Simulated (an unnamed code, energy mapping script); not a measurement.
# EuI: energy mapping under PBE+U (6 eV)

Aim: the exchange couplings of EuI from the energies of a few collinear orders, and the ordering temperature that they give.

Calculated with the unnamed code; PBE with U = 6 eV on Eu f, ortho-atomic projectors; plane waves, U on orthogonalised atomic orbitals unless named otherwise, collinear spin, no spin–orbit coupling.

## (1) Starting point

It takes space group P-3m1 (No. 164, trigonal). The conventional cell has a = 4.546 Å, b = 4.546 Å, c = 11.571 Å, α = 90.00°, β = 90.00°, γ = 120.00°. Nearest to Eu lie 3 I at 3.27 Å. I has 3 Eu at 3.27 Å nearest. invented: GdBr (P-3m1) with Eu for Gd, I for Br. Farther neighbours and most contacts between anions are not listed.

As a file:

```cif
data_structure
_symmetry_space_group_name_H-M 'P 1'
_symmetry_Int_Tables_number 1
_cell_length_a 4.5462
_cell_length_b 4.5462
_cell_length_c 11.5710
_cell_angle_alpha 90.000
_cell_angle_beta 90.000
_cell_angle_gamma 120.000
_cell_volume 207.11
loop_
_atom_site_label
_atom_site_type_symbol
_atom_site_fract_x
_atom_site_fract_y
_atom_site_fract_z
_atom_site_occupancy
Eu1 Eu 0.66667 0.33333 0.85159 1
Eu2 Eu 0.33333 0.66667 0.14841 1
I3 I 0.66667 0.33333 0.31725 1
I4 I 0.33333 0.66667 0.68275 1
```

This cell was built for the study (invented: GdBr (P-3m1) with Eu for Gd, I for Br), not taken from an experiment; the compound need not form in this structure.

The cell was relaxed beforehand in the unnamed code under PBE with U = 4.8 eV on Eu f, ortho-atomic projectors, from parallel moments.

A Hubbard U penalises fractional filling of the shell. It raises the cost of virtual hops to the neighbours, so couplings that rest on such hops usually weaken.

## (2) A first run with parallel moments

One run in the crystal's own cell, under PBE with U = 5.7 eV on Eu f, ortho-atomic projectors, shows which elements keep a moment. Transition or f elements with 0.3 μB or more enter the spin model; moments induced on other atoms do not.

The input, input.yaml:

```yaml
crystal:
  lattice:
    - [4.546200273, 3.3e-07, 0.0]
    - [-2.273100423, 3.937124762, 0.0]
    - [0.0, 0.0, 11.57095853]
  atoms:
    - { symbol: Eu, position: [0.666666667, 0.333333333, 0.851594209], spin: 7.0 }
    - { symbol: Eu, position: [0.333333333, 0.666666667, 0.148405791], spin: 7.0 }
    - { symbol: I, position: [0.666666667, 0.333333333, 0.317247844] }
    - { symbol: I, position: [0.333333333, 0.666666667, 0.682752156] }
magnetization:
  spin_polarized: true
kpoints:
  mp_grid: { grid: [7, 7, 3] }
hamiltonian:
  xc: pbe
  hubbard:
    sites: [{ species: Eu, l: f, u_eff: 5.7 }]
    projectors: ortho-atomic
scf:
  occupations: { method: fermi_dirac, width: 0.05 }
output:
  eigenvalues: true
```

The run is started by

```
$ dft run input.yaml --threads 4 --pin off --max-ram 8192MiB --backend cpu --events-out ev --progress --plain --runs-dir out
```

Numbers of over 12 decimals in the logs are rounded to 6 here.

Output:

```text
Engine: dft, aarch64-unknown-linux-gnu
Pseudopotentials: kind: paw
Pseudopotential: Eu, paw, valence charge 17, recommended cutoff 420 eV (normal), Eu.paw
Pseudopotential: I, paw, valence charge 17, recommended cutoff 420 eV (normal), I.paw
Functional definition: PBE
  parameter kappa = 0.804
  parameter beta = 0.066725
  exchange = pbe_x(kappa = kappa, mu = beta*pi^2/3)
  correlation = pbe_c(beta = beta)
Crystal: 4 atoms, lattice volume = 207.108 Å³
Basis set: ecut = 420 eV, 4077 PW (Γ)
Bands: 50, of which v1, the nominal top of the filled ones, is band 34 counted from 1 (33 counted from 0)
Symmetry: 12 space group operations
Space group: P-3m1 (ITA 164), of the structure as read, at distance tolerance 5.9e-5 Å
Magnetic group: BNS 164.85 (UNI 1315), of the structure as read, at distance tolerance 5.9e-5 Å
k-points: 20 of 147
Non-local potential: Eu, projectors of the file, l = 0: 3, l = 1: 2, l = 2: 2, l = 3: 3
Non-local potential: I, projectors of the file, l = 0: 2, l = 1: 2, l = 2: 2, l = 3: 2
PAW form: soft (Blöchl's): semilocal exchange-correlation on the pseudo side does not see the compensation charge
PAW one-centre angular grid: Eu, 590 points (default); XC on 64 Gauss nodes
PAW one-centre angular grid: I, 590 points (default); XC on 64 Gauss nodes
Initial density: superposition of atomic densities (chi_scale 0.1, normalization cell)
Initial wavefunctions: pseudopotential atomic-orbital guess
Functional: x = pbe(κ = 0.804, μ = 0.219515), c = pbe(β = 0.066725)
SCF iter   1: F=—  HF=-32558.615209 eV  |F-HF|=—  |Δ(HF+E_count)|=         —  Δρ=4.95e-2 (↑4.95e-2 ↓2.25e-2)  dr2=5.49e0  dr2_m=1.38e0  M=14.216 μB ∫|m|=14.361 μB  β_m=0.30  ethr=3.10e-3  ⟨swp⟩=7.3  Hψ=8882  notcnv=0  defer=4
preconditioner: auto → Kerker (q_TF=auto, 2.266 Å⁻¹)  [metal: Δε(μ)=0.026 eV  Ē_g=8.884 eV  σ=0.050 eV  W_gap=0.13  n_scr=38 (ndim 8)  ℏωp=14.6 eV  f_vac=0.131  D(μ)=3.28/eV (n_scr^D=24)]
spin=Collinear: Kerker preconditioning applied to the charge; magnetization (m = ρ↑ − ρ↓) channel mixes plain (no charge-response kernel on spin).
SCF iter   2: F=—  HF=-32559.996745 eV  |F-HF|=—  |Δ(HF+E_count)|=    1.38e0  Δρ=2.96e-2 (↑2.96e-2 ↓1.51e-2)  dr2=2.24e0  dr2_m=5.45e-1  M=14.272 μB ∫|m|=14.417 μB  β_m=0.45  ethr=3.10e-3  ⟨swp⟩=4.0  Hψ=4783  notcnv=0
SCF iter   3: F=—  HF=-32562.369315 eV  |F-HF|=—  |Δ(HF+E_count)|=    2.37e0  Δρ=1.07e-2 (↑1.07e-2 ↓5.64e-3)  dr2=5.46e-1  dr2_m=5.98e-2  M=14.380 μB ∫|m|=14.533 μB  β_m=0.68  ethr=3.10e-3  ⟨swp⟩=6.0  Hψ=6617  notcnv=0  defer=6
SCF iter   4: F=—  HF=-32562.752272 eV  |F-HF|=—  |Δ(HF+E_count)|=   3.83e-1  Δρ=3.09e-3 (↑3.09e-3 ↓1.94e-3)  dr2=6.75e-2  dr2_m=4.72e-3  M=14.430 μB ∫|m|=14.586 μB  β_m=0.84  ethr=8.02e-4  ⟨swp⟩=7.3  Hψ=5890  notcnv=0  defer=16
[...]
SCF iter   3: F=—  HF=-32562.799377 eV  |F-HF|=—  |Δ(HF+E_count)|=   1.73e-6  Δρ=1.97e-5 (↑1.97e-5 ↓1.46e-5)  dr2=2.55e-5  dr2_m=6.54e-8  M=14.445 μB ∫|m|=14.598 μB  β_m=0.56  ethr=1.94e-8  ⟨swp⟩=1.0  Hψ=2000  notcnv=0
SCF iter   4: F=—  HF=-32562.799374 eV  |F-HF|=—  |Δ(HF+E_count)|=   2.76e-6  Δρ=1.03e-5 (↑1.03e-5 ↓7.52e-6)  dr2=1.02e-5  dr2_m=3.05e-8  M=14.445 μB ∫|m|=14.598 μB  β_m=0.53  ethr=1.94e-8  ⟨swp⟩=1.9  Hψ=2179  notcnv=0
SCF iter   5: F=—  HF=-32562.799373 eV  |F-HF|=—  |Δ(HF+E_count)|=   1.31e-6  Δρ=8.73e-6 (↑8.73e-6 ↓6.24e-6)  dr2=3.87e-6  dr2_m=1.29e-8  M=14.445 μB ∫|m|=14.599 μB  β_m=0.77  ethr=1.50e-8  ⟨swp⟩=1.9  Hψ=2058  notcnv=0
SCF iter   6: F=—  HF=-32562.799372 eV  |F-HF|=—  |Δ(HF+E_count)|=   8.52e-7  Δρ=4.38e-6 (↑4.38e-6 ↓3.55e-6)  dr2=7.96e-7  dr2_m=2.20e-9  M=14.446 μB ∫|m|=14.599 μB  β_m=0.88  ethr=5.69e-9  ⟨swp⟩=1.9  Hψ=2375  notcnv=0
SCF iter   7: F=-32562.799372 eV  HF=-32562.799372 eV  |F-HF|=5.20e-8  |Δ(HF+E_count)|=   3.65e-8  Δρ=2.19e-6 (↑2.19e-6 ↓1.69e-6)  dr2=4.71e-8  dr2_m=1.53e-9  M=14.445 μB ∫|m|=14.599 μB  ethr=1.47e-10  ⟨swp⟩=7.1  Hψ=8574  notcnv=0
SCF 1 converged in 7 iterations: F = -32562.799372 eV  dr2 = 4.71e-8
[...]
SCF converged after 17 iterations (10 of them in the search for the orbital order of the open f shells)
Magnetization: 14.4455 μB (41.2227 up, 26.7773 down)
Absolute magnetization: 14.5992 μB (∫|ρ↑−ρ↓|, with the PAW one-centre terms)
Spin contamination: 0.0167 ħ² per cell (⟨S²⟩ above its minimum at these occupations)
Per-site moments (μB) at R_I (Å): [(6.985021, 1.349708), (6.985021, 1.349708), (-0.029825, 1.349708), (-0.029825, 1.349708)]
Free energy (F): -32562.799372 eV
Harris-Foulkes:  -32562.799372 eV  (|F-HF|=5.20e-8)
Internal energy: -32562.785483 eV  (E = F + TS)
E sigma→0 (E₀):  -32562.792428 eV
Entropy (-TS):   -0.013889 eV (-3.472 meV/atom)
Fermi energy:    6.127891 eV
--- Per-component energies (eV) ---
  E_band       = -1037.736129
  E_kinetic    = 1068.796982
  E_local      = -9859.588671  (includes V_loc(G=0)·N_el)
  E_nonlocal   = 789.549710
  E_hartree    = 4476.605881
  E_xc         = -604.321621
  E_vxc        = -654.657004  (∫ρ·V_xc dr)
  E_hubbard    = 0.148821  (on-site DFT+U / exact-exchange correction)
  E_vhub       = -39.503724  (the Hubbard potential's part of the band-sum identity)
  E_paw        = -22421.533222  (= ΣΔE_a)
  E_vpaw       = -1295.544846  (= ΣTr[D̂ρ^β])
  E_aug_tail   = -0.000006  (compensation charges beyond the density's cutoff)
  E_ewald      = -6012.443356
  E_smearing   = -0.013889  (= −TS)
  E_closure    = -0.000000  (closes the sum)
  Σ components = -32562.799372   (vs F -32562.799372, Δ=0.00e0)
--- Band table (eV; the first three rows and the last of 40) ---
  k-point 0 ↑: bands = [... 30 lower, 3.2548, 3.2922, 3.2940, 3.2940, 3.2945, 3.2980, 3.5126, 3.5126, ... 12 higher]
  k-point 1 ↑: bands = [... 30 lower, 3.2558, 3.2916, 3.2922, 3.2939, 3.2939, 3.2945, 3.5048, 3.5048, ... 12 higher]
  k-point 2 ↑: bands = [... 30 lower, 3.2680, 3.2765, 3.2814, 3.2904, 3.2936, 3.3136, 3.4023, 3.4508, ... 12 higher]
  k-point 19 ↓: bands = [... 30 lower, 8.6874, 9.4485, 9.6019, 9.8670, 10.2694, 10.3809, 10.6871, 10.8313, ... 12 higher]
Occupation matrices written to <dir>
```

The job ended after 25 s (4 threads of Arm Neoverse V1, shared host; peak memory 0.75 GiB; 85 s of CPU time).

The column dr2 measures how far the density is from self-consistency, as an energy; F and HF (Harris–Foulkes) agree once it is small.

Spin moment in the sphere by atom:

| atom | spin moment in the sphere (μB) |
| --- | --- |
| Eu1 | 6.99 |
| Eu2 | 6.99 |
| I3 | -0.03 |
| I4 | -0.03 |

The run ends ferromagnetic; Eu carries the moments.

## (3) Seed run in the crystal's own cell

A corrected shell can settle in several orbital fillings. One parallel run, with an occupation width a fifth wider than the orders use, therefore is to supply the occupation matrices. All orders start from them.

input.yaml, the sections that differ from step 2:

```yaml
kpoints:
  mp_grid: { grid: [8, 8, 3] }
hamiltonian:
  xc: pbe
  hubbard:
    sites: [{ species: Eu, l: f, u_eff: 6.0 }]
    projectors: ortho-atomic
scf:
  occupations: { method: fermi_dirac, width: 0.06 }
# crystal, magnetization, output: as in step 2
```

Output:

```text
[...]
Crystal: 4 atoms, lattice volume = 207.108 Å³
Basis set: ecut = 420 eV, 4077 PW (Γ)
Bands: 50, of which v1, the nominal top of the filled ones, is band 34 counted from 1 (33 counted from 0)
Symmetry: 12 space group operations
[...]
k-points: 25 of 192
[...]
SCF iter   1: F=—  HF=-32558.555639 eV  |F-HF|=—  |Δ(HF+E_count)|=         —  Δρ=5.03e-2 (↑5.03e-2 ↓2.25e-2)  dr2=5.68e0  dr2_m=1.41e0  M=14.205 μB ∫|m|=14.356 μB  β_m=0.30  ethr=3.10e-3  ⟨swp⟩=7.2  Hψ=11021  notcnv=0  defer=24
[...]
SCF iter   7: F=-32562.790655 eV  HF=-32562.790654 eV  |F-HF|=5.37e-8  |Δ(HF+E_count)|=   6.43e-8  Δρ=2.02e-6 (↑2.02e-6 ↓1.64e-6)  dr2=3.36e-8  dr2_m=2.02e-9  M=14.314 μB ∫|m|=14.477 μB  ethr=1.47e-10  ⟨swp⟩=8.1  Hψ=10667  notcnv=0
SCF 1 converged in 7 iterations: F = -32562.790655 eV  dr2 = 3.36e-8
[...]
SCF converged after 17 iterations (10 of them in the search for the orbital order of the open f shells)
Magnetization: 14.3135 μB (41.1568 up, 26.8432 down)
Absolute magnetization: 14.4776 μB (∫|ρ↑−ρ↓|, with the PAW one-centre terms)
[...]
Per-site moments (μB) at R_I (Å): [(6.973241, 1.349708), (6.973241, 1.349708), (-0.031688, 1.349708), (-0.031688, 1.349708)]
Free energy (F): -32562.790655 eV
[...]
Internal energy: -32562.768064 eV  (E = F + TS)
E sigma→0 (E₀):  -32562.779359 eV
Entropy (-TS):   -0.022590 eV (-5.648 meV/atom)
Fermi energy:    6.102469 eV
[...]
--- Band table (eV; the first three rows and the last of 50) ---
  k-point 0 ↑: bands = [... 30 lower, 3.1270, 3.1572, 3.1583, 3.1583, 3.1595, 3.1734, 3.4249, 3.4249, ... 12 higher]
  k-point 1 ↑: bands = [... 30 lower, 3.1272, 3.1572, 3.1582, 3.1582, 3.1595, 3.1645, 3.4153, 3.4153, ... 12 higher]
  k-point 2 ↑: bands = [... 30 lower, 3.1368, 3.1452, 3.1489, 3.1567, 3.1583, 3.1862, 3.3102, 3.3619, ... 12 higher]
  k-point 24 ↓: bands = [... 30 lower, 8.7091, 9.4556, 9.5510, 9.9560, 10.1243, 10.2854, 10.6948, 10.9619, ... 12 higher]
Occupation matrices written to <dir>
```

Wall time 31 s (4 threads); peak memory 0.81 GiB.

Numbers from this step:

- final state: ferromagnetic
- electrons in the corrected shells: 6.983, 6.983 e
- largest moment: 6.973 μB

(Continued in part 2 of 3.)

[Logs and program files are shortened in this print: banners, set-up blocks, solver, clock and traceback lines can be left out without a mark of their own.]

[Logs are printed without paths, hosts, clocks, repeated set-up lines and the standing remarks that a program may print on its own settings, such as how far it seeks lower states.]

[Hosts, paths, dates, database ids (printed as entryN), source tags and the programs' standing remarks are cut or masked in the printed files.]

[Where a cell is said to come from a database of computed structures, the database is the Materials Project.]
